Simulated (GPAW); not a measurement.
# Work function of 1T-SbSI monolayer at several levels, part 2 of 2

Wanted: work functions and dipole of 1T-SbSI monolayer, with the cost of each level. Where a layer proves gapped, the work function hangs on where the smearing puts the Fermi level, and the band edges take its place.

GPAW 26.7.0; GPAW, PAW setups; layer in a repeated cell with vacuum, relaxation of atoms and in-plane cell (the session's first sound run).

So far, upper work function (eV): step 3 (plane waves, PBE) 5.30; step 5 (self-consistent run: xc = "vdW-DF2", GPAW, PAW setups, GPAW) 5.67; step 6 (OptPBE vdW: xc = "optPBE-vdW", GPAW, PAW setups, GPAW) 5.50; step 7 (self-consistent run: xc = "RPBE") 5.19; step 8 (self-consistent run: xc = "LDA") 5.57.

## (9) Real-space grid: mode = "fd"

A real-space grid is a second complete basis, so it checks the plane-wave result.

run.py

```python
import json
import numpy as np
from ase import Atoms
from gpaw import GPAW

slab = Atoms(
    ['I', 'Sb', 'S'],
    positions=[
        [2.04192, 1.17891, 7.00000],
        [0.00000, -0.00000, 9.13938],
        [0.00000, 2.35781, 10.44610]],
    cell=[[4.08384, 0.0, 0.0], [-2.04192, 3.53672, 0.0], [0.0, 0.0, 17.4461]],
    pbc=[True, True, False])

slab.calc = GPAW(mode='fd', h=0.18, xc='PBE', kpts={'size': (9, 9, 1), 'gamma': True},
                 occupations={'name': 'fermi-dirac', 'width': 0.05}, nbands='160%',
                 convergence={'density': 1e-05}, maxiter=200,
                 poissonsolver={'dipolelayer': 'xy'},
                 symmetry={'tolerance': 1e-3}, txt='slab.txt')
result = {}
energy = slab.get_potential_energy()
fermi = slab.calc.get_fermi_level()
v = slab.calc.get_electrostatic_potential().mean((0, 1)) - fermi
n = slab.calc.get_pseudo_density().mean((0, 1))
L = slab.cell[2, 2]
z = np.arange(len(v)) * L / len(v)
low, high = slab.positions[:, 2].min(), slab.positions[:, 2].max()
below, above = np.interp([low - 4.8, high + 4.8], z, v)
slopes = [np.interp(x, z, np.gradient(v, z)) for x in (low - 4.8, high + 4.8)]
eps = np.array([[slab.calc.get_eigenvalues(k, s) for k in range(len(slab.calc.get_ibz_k_points()))]
                for s in range(slab.calc.get_number_of_spins())]) - fermi
top, bottom = eps[eps < 0].max(), eps[eps > 0].min()
dipole = slab.get_dipole_moment()[2]
print(f'energy {energy:.4f} eV, Fermi level {fermi:.4f} eV, dipole {dipole:.5f} e A')
print(f'potential 4.8 A off the faces, from the Fermi level: lower {below:.4f} eV, upper {above:.4f} eV')
print(f'slope of the potential there: lower {slopes[0]:.5f}, upper {slopes[1]:.5f} eV/A')
print(f'nearest levels on the mesh: {top:.4f} and {bottom:.4f} eV')
print('magnetic moment', round(slab.get_magnetic_moment(), 3))
result.update(energy=energy, fermi=fermi, dipole=dipole, below=below, above=above, slopes=slopes, edges=[top, bottom],
              z=z.tolist(), v=v.tolist(), n=n.tolist(), positions=slab.positions.tolist(),
              forces=slab.get_forces(apply_constraint=False).tolist(), moments=slab.get_magnetic_moments().tolist())
json.dump(result, open('result.json', 'w'))
```

The run is started by

```
> OMP_NUM_THREADS=1 OPENBLAS_NUM_THREADS=1 python run.py
```

Elapsed: 2.2 min, on 1 thread of Arm Neoverse N1, shared host; peak memory 0.47 GiB.

Numbers from this step:

* dipole along the normal: -0.03272 e·Å
* levels nearest the Fermi level on the mesh: -0.8321, 0.7381 eV from the Fermi level
* upper work function: 5.296 eV
* lower work function: 4.887 eV
* upper ionisation energy: 6.128 eV

The highest filled level lies 0.832 eV under the Fermi level, so the ionisation energy from the upper face is 5.296 + 0.832 = 6.128 eV, against 6.130 eV in the base run.

## (10) Atomic orbitals: mode = "lcao"

Atom-centred orbitals end a few angstrom from the surface, which tests how much the density's tail matters.

run.py, as its differences from that of step 9:

```diff
@@ -14,4 +14,4 @@
 
-slab.calc = GPAW(mode='fd', h=0.18, xc='PBE', kpts={'size': (9, 9, 1), 'gamma': True},
-                 occupations={'name': 'fermi-dirac', 'width': 0.05}, nbands='160%',
+slab.calc = GPAW(mode='lcao', basis='dzp', h=0.18, xc='PBE', kpts={'size': (9, 9, 1), 'gamma': True},
+                 occupations={'name': 'fermi-dirac', 'width': 0.05}, nbands='120%',
                  convergence={'density': 1e-05}, maxiter=200,
```

Wall time 33 s (1 thread); peak memory 0.27 GiB.

Numbers from this step:

- dipole along the normal: -0.03957 e·Å
- levels nearest the Fermi level on the mesh: -0.8409, 0.7599 eV from the Fermi level
- upper work function: 5.168 eV
- lower work function: 4.673 eV
- upper ionisation energy: 6.009 eV

The highest filled level lies 0.841 eV under the Fermi level, so the ionisation energy from the upper face is 5.168 + 0.841 = 6.009 eV, against 6.130 eV in the base run.

## (11) All levels side by side

Times are for 1 thread of Arm Neoverse N1, shared host. The series side by side:

```tsv
no.	run	upper ionisation energy (eV)	time	memory (GiB)
1	pw	6.130	39 s	0.2
2	revPBE	6.040	37 s	0.21
3	vdW DF2	6.530	56 s	0.37
4	optPBE vdW	6.353	54 s	0.37
5	RPBE	6.044	37 s	0.21
6	LDA	6.357	35 s	0.2
7	fd	6.128	2.2 min	0.47
8	lcao	6.009	33 s	0.27
```

## (12) Side by side

Results and costs are gathered.

This step: comparison of work functions, dipole and cost (GPAW 26.7.0).

Ladder, by row:

```tsv
step	code	work function, upper (eV)	work function, lower (eV)	dipole (e Å)	wall time (s)	peak memory (GiB)	threads
pw	GPAW	5.297	4.887	-0.03275	38.6	0.2	1
revPBE	GPAW	5.187	4.777	-0.03273	36.98	0.21	1
vdW-DF2	GPAW	5.674	5.253	-0.03359	55.74	0.37	1
optPBE-vdW	GPAW	5.5	5.089	-0.03282	54.25	0.37	1
RPBE	GPAW	5.186	4.773	-0.03304	37.04	0.21	1
LDA	GPAW	5.57	5.188	-0.03057	35.39	0.2	1
fd	GPAW	5.296	4.887	-0.03272	130.8	0.47	1
lcao	GPAW	5.168	4.673	-0.03957	33.03	0.27	1
```

## (13) What came out

```yaml
work_function_upper_and_lower_face_fermi_level_placed_in_the_gap_by_the_smearing: 5.297 and 4.887 eV
ionisation_energy_from_the_upper_face_highest_filled_level_on_the_mesh: 6.13 eV
electron_affinity_from_the_upper_face_lowest_empty_kohn_sham_level_on_the_mesh: 4.56 eV
dipole_along_the_normal: -0.0328 e Å
```

In words: With plane waves and PBE the ionisation energy from the upper face is 6.13 eV and the Kohn-Sham electron affinity 4.56 eV. The two faces differ by 0.41 eV, the step that the slab's dipole makes (e p/(ε0 A) gives 0.41 eV), so the dipole layer is needed. The levels nearest the Fermi level on the mesh lie 1.57 eV apart, so the slab is gapped there: the smearing puts the Fermi level inside the gap, and from either face the ionisation energy is the work function plus 0.83 eV. Both are Kohn-Sham levels on the mesh, and semilocal gaps are too small, so the affinity tends to come out too large and the ionisation energy too small. Work functions of a gapped slab move with the place of the Fermi level in the gap; over the runs without a planted fault the highest filled level on the mesh lies 6.01 (lcao) to 6.53 eV (vdW-DF2) under the upper vacuum level. With elements this heavy, spin-orbit coupling can move band edges by tenths of an eV. The relaxation of atoms and cell ran in a fully periodic cell without the dipole layer, so the atoms of this polar layer felt a small spurious field. The layer's cell and atoms come from the relaxation; spin-orbit coupling and temperature are left out.

[Logs are printed without paths, hosts, clocks, repeated set-up lines and the standing remarks that a program may print on its own settings, such as how far it seeks lower states.]

[Hosts, paths, dates, database ids (printed as entryN), source tags and the programs' standing remarks are cut or masked in the printed files.]
